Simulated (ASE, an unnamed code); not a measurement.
# CdS(110)/AlN(11-20) interface (296 atoms): cheaper and dearer calculations compared, part 2 of 2

One fixed geometry of CdS(110)/AlN(11-20) interface (296 atoms) is solved on a ladder of settings. A setting counts as converged where the r.m.s. difference of forces stays under 1 % of the r.m.s. force.

unnamed code; Kohn-Sham DFT, PBE, PAW (set soft_2), plane waves.

The cell: 36 Cd, 36 S, 112 Al and 112 N. The host structure and its lattice constant were typed by rule, without a check against the phase diagram. Only the Γ point is sampled, in a cell whose shortest periodic width is 10 Å.

So far. Step 5 (Dispersion D4): Forces differ from the reference by 20 meV/Å r.m.s., 3.1 % of their size; the pressure by -2.9 GPa. Step 6 (Functional RPBE): Forces differ from the reference by 39 meV/Å r.m.s., 5.8 % of their size; the pressure by +2.6 GPa and the gap by +0.057 eV.

## Step 8: What the reference run shows (continued)

Valence density in the ca plane at fractional y = 0.103, with atoms of S and Cd and N and Al within 0.2 Å of it. It is the smooth field of the valence electrons, not physical close to the nuclei.

Ten steps, logarithmic in the rise over the least value, from '0' (0 e/Å³) to '9' (12 e/Å³):
```
1111000135776321236776321246775321246775210112
0110000124664311135665311235664211235664210000
0000000123443211123443211123443211123443100000
0000000012332111112332111112332111122332100000
1111000011111111111111111111111111111111100000
1121100111111222221111222221111222221111100000
2222110111001233321001233321002333321001100000
2333210011112333322112333322112333322111000000
2443210011112233321112233321112233321111000000
2443210000111122211111122211111122211110000000
2332100001011111111111111111011111111000000000
1111100011221111111221111111221111112221000000
1111000013333211123433211123333211123432100000
1111100124665321235665321235665321235664210000
1222110136776321236776321236776321246775210000
2332210135775321235775321235775321246764210011
2333210124554211124554211124554211134553210124
2332210113333211123332110123332111123332111258
2222110112222111112222111112222111112222111369
1111000011001222211001222211001222211001111369
1000000010001233321001233321011233221001111246
0000000011112334332112334331112333321111111123
0000000011112233322112234322112333322111100122
0000000001111223221111223221111223221110001133
1000000000111112211111122211111122111110001244
1000000001111111111111111111111111111110001344
1100000012222211122222211122222111122221101344
1111000124554321234554321234554211234553101244
1111000135775321235775321246765321246764210123
```
Columns run along c (16.0 Å, from fractional 0.26 to 1.00 of the cell), rows up along a (10.1 Å). Atoms in or near the plane, at fractional coordinates: S at (0.00, 0.09), Cd at (0.00, 0.33), N at (0.43, 0.98), Al at (0.43, 0.78), N at (0.57, 0.97), Al at (0.57, 0.78), N at (0.72, 0.97), Al at (0.71, 0.78), N at (0.86, 0.97), Al at (0.86, 0.79), N at (0.43, 0.47), Al at (0.43, 0.28), N at (0.57, 0.47), Al at (0.57, 0.28) and more.

Forces differ by site in this geometry: Al atoms with 3 neighbours bear 2.2 eV/Å on average, against 0.92 eV/Å for those with 4. Mean Löwdin charges: Al +1.07, Cd +1.26, N -1.02, S -0.99 e (they miss 0.80 % of the electrons, so they add up to more than the cell's charge). The largest share in the top eV of filled states is N p (60 % of the projected weight), and in the lowest eV of empty states Al p (27 % of the projected weight).

## Step 9: Local order

These statistics describe the geometry on which the runs were made.

Density 3.49 g/cm³, 15.73 Å³ an atom.

g(r), total and by pair (bins of 0.2 Å):

```tsv
r (Å)	total	Al-Al	Al-N	Al-Cd	Al-S	N-N	N-Cd
1.80	2.96	0.00	10.35	0.00	0.00	0.00	0.00
2.00	1.95	0.00	6.80	0.00	0.00	0.00	0.00
2.20	0.00	0.00	0.00	0.00	0.00	0.00	0.00
2.40	0.18	0.00	0.00	0.00	0.00	0.00	0.00
2.60	0.66	0.00	0.00	0.00	0.00	0.00	0.00
2.80	0.00	0.00	0.00	0.00	0.00	0.00	0.00
3.00	3.29	11.05	0.45	0.05	0.05	10.90	0.05
3.20	2.39	6.75	1.25	0.14	0.14	6.90	0.31
3.40	0.10	0.00	0.00	0.36	0.40	0.00	0.16
3.60	2.62	0.00	8.90	0.25	0.21	0.00	0.14
3.80	0.15	0.00	0.20	0.13	0.13	0.00	0.35
4.00	0.26	0.00	0.00	0.11	0.11	0.00	0.14
4.20	0.66	0.02	0.00	0.24	0.26	0.03	0.11
4.40	2.48	4.19	4.17	0.26	0.24	4.17	0.28
4.60	0.08	0.00	0.05	0.21	0.17	0.00	0.17
4.80	2.11	0.00	5.03	0.32	0.38	0.00	0.28
5.00	0.50	1.28	0.00	0.31	0.31	1.28	0.41
5.20	0.20	0.19	0.00	0.38	0.36	0.19	0.47
5.40	2.21	7.26	0.00	0.47	0.42	7.24	0.27
5.60	0.70	0.00	1.81	0.47	0.50	0.00	0.50
5.80	1.33	1.46	2.07	0.38	0.38	1.49	0.37
6.00	1.28	3.14	0.83	0.37	0.38	3.11	0.46
6.20	1.17	1.60	1.83	0.39	0.35	1.60	0.47
6.40	1.42	0.00	3.40	0.49	0.57	0.00	0.49
6.60	0.76	0.00	2.00	0.49	0.41	0.00	0.51
6.80	0.51	0.85	0.34	0.53	0.58	0.78	0.46
7.00	1.21	1.72	1.42	0.74	0.73	1.79	0.54
7.20	0.76	0.10	0.61	0.56	0.51	0.07	0.60
```

Bonds by pair of elements; cutoffs follow the first minimum of g(r), held within bounds set by covalent radii, and pairs that aren't listed don't count as bonded:

```tsv
pair A-B	cutoff (Å)	bonds	mean length (Å)	spread (Å)	shortest (Å)	B about A	A about B
Al-N	2.38	416	1.90	0.032	1.82	3.71	3.71
Cd-S	2.98	126	2.52	0.027	2.43	3.5	3.5
```

How many atoms have how many bonded neighbours:

```tsv
element	mean	3	4
Al	3.71	32	80
Cd	3.5	18	18
N	3.71	32	80
S	3.5	18	18
```

Rings of the network by King's shortest-path rule, up to 12 atoms, one path for each pair of neighbours; H, halogens, alkali and alkaline-earth atoms are left out, and the last column divides by all other atoms, bonded or not:

```tsv
ring size (atoms)	rings	per network atom
6	432	1.46
```

By these cutoffs 71 % of Al atoms have 4, 50 % of Cd atoms have 3 and as many 4, 71 % of N atoms have 4 and 50 % of S atoms have 3 and as many 4 bonded neighbours. All rings counted have 6 atoms.

Local excerpt of 18 atoms (numbers count through the whole input) about Al183, which bears the longest force; x, y, z are measured from there.

```tsv
atom	x	y	z	distance (Å)	bonds	Löwdin charge (e)	Fx	Fy	Fz (eV/Å)
Al183	0.00	0.00	0.00	0.00	3	1.01	1.85	1.17	-1.58
N184	-0.57	1.78	0.01	1.87	3	-1.00	-0.53	-0.32	0.32
N180	-0.58	-0.89	-1.58	1.90	4	-1.03	-0.11	-0.40	0.74
N182	1.96	-0.03	0.00	1.96	3	-0.97	-1.58	0.81	0.55
Al181	-2.47	1.75	0.00	3.02	3	1.06	0.85	-0.96	0.05
Al177	-2.50	-0.93	-1.56	3.09	4	1.07	0.25	0.93	0.84
Al179	0.02	-2.68	-1.55	3.10	4	1.07	0.09	-0.14	1.46
Al123	0.02	2.70	-1.54	3.11	4	1.08	0.46	-1.47	0.70
N154	-3.11	-0.01	0.01	3.11	3	-1.02	-0.41	-0.01	0.36
Al149	2.54	-0.89	-1.55	3.11	4	1.08	0.07	0.17	0.77
Al153	2.56	1.78	-0.05	3.12	3	1.01	1.32	-2.09	-0.64
Al175	0.02	0.01	-3.12	3.12	4	1.10	0.30	-0.61	0.20
N176	-0.58	1.75	-3.06	3.57	4	-1.03	-0.19	1.24	-1.21
N122	1.96	2.64	-1.57	3.64	4	-1.05	-0.53	1.18	0.28
N240	-0.63	-3.61	-0.01	3.67	3	-0.98	-0.33	0.28	-0.09
Cd33	0.56	1.96	3.06	3.68	3	1.24	-0.43	0.48	0.06
N174	1.96	-0.02	-3.11	3.68	4	-1.04	-0.22	-0.01	-0.28
N178	1.98	-2.71	-1.56	3.70	4	-1.05	-1.10	1.13	0.15
```

The column of bonds counts only the pairs Al-N within 2.38 Å, Cd-S within 2.98 Å; other neighbours, such as metal atoms beside each other in a compound, aren't counted, and periodic images can show an atom twice.

## Step 10: Outcome

```json
{"free energy per atom": "-1463.2139 eV/atom", "density": "3.492 g/cm³", "pressure": "-0.07958 GPa", "r.m.s. force component": "0.6629 eV/Å", "gap (highest filled to lowest empty level)": "0.5997 eV", "wall time of the 5 DFT runs": "43 min"}
```

What this shows: No finished run tests a higher cutoff or a denser k-mesh on its own, so convergence there is open. Of the numerical variants, support functions low (0.10 %) stays within 1 % of the reference. Among the changes of functional, dispersion, potentials or spin set against this reference, functional RPBE moves the forces most, by 39 meV/Å r.m.s. (5.8 %). Differences between support functions and plane waves include what basis error the plane-wave run still has.

The highest filled and lowest empty levels differ by 0.600 eV at Γ alone; the mesh holds the band edges only if they fold onto it, so the gap at this level can be narrower or closed, while semilocal functionals tend to narrow gaps against experiment. Forces differ by site in this geometry: Al atoms with 3 neighbours bear 2.2 eV/Å on average, against 0.92 eV/Å for those with 4. By these cutoffs 71 % of Al atoms have 4, 50 % of Cd atoms have 3 and as many 4, 71 % of N atoms have 4 and 50 % of S atoms have 3 and as many 4 bonded neighbours.

**Limits.** The geometry was built by rule, was displaced at random and isn't relaxed at this level: its force components are 0.66 eV/Å r.m.s. The stress is far from hydrostatic: its diagonal is -2.8, 1.8, 0.8 GPa, compression counted positive.

Measured cost of this study's runs, whether or not they are used above (Al28Cd9S9N28, 296 atoms), on shared hosts:

| program | run | level | k-mesh | cutoff | hardware | wall time |
| --- | --- | --- | --- | --- | --- | --- |
| ASE | building the cell | – | – | – | 1 thread of Intel Xeon at 2.80GHz (Skylake/Cascade Lake) | 1.2 s |
| unnamed code | SCF and DOS | PBE | 1×1×1 | 420 eV | 4 threads of Arm Neoverse V1 | 8.5 min |
| unnamed code | SCF and DOS | PBE, low-accuracy support functions | 1×1×1 | 420 eV | 4 threads of Arm Neoverse V1 | 9.7 min |
| unnamed code | SCF and DOS | revPBE | 1×1×1 | 420 eV | 4 threads of Arm Neoverse V1 | 8.2 min |
| unnamed code | SCF and DOS | PBE+D4 | 1×1×1 | 420 eV | 4 threads of Arm Neoverse V1 | 8.4 min |
| unnamed code | SCF and DOS | RPBE | 1×1×1 | 420 eV | 4 threads of Arm Neoverse V1 | 8.1 min |

[Logs are printed without paths, hosts, clocks, repeated set-up lines and the standing remarks that a program may print on its own settings, such as how far it seeks lower states.]

[Hosts, paths, dates, database ids (printed as entryN), source tags and the programs' standing remarks are cut or masked in the printed files.]
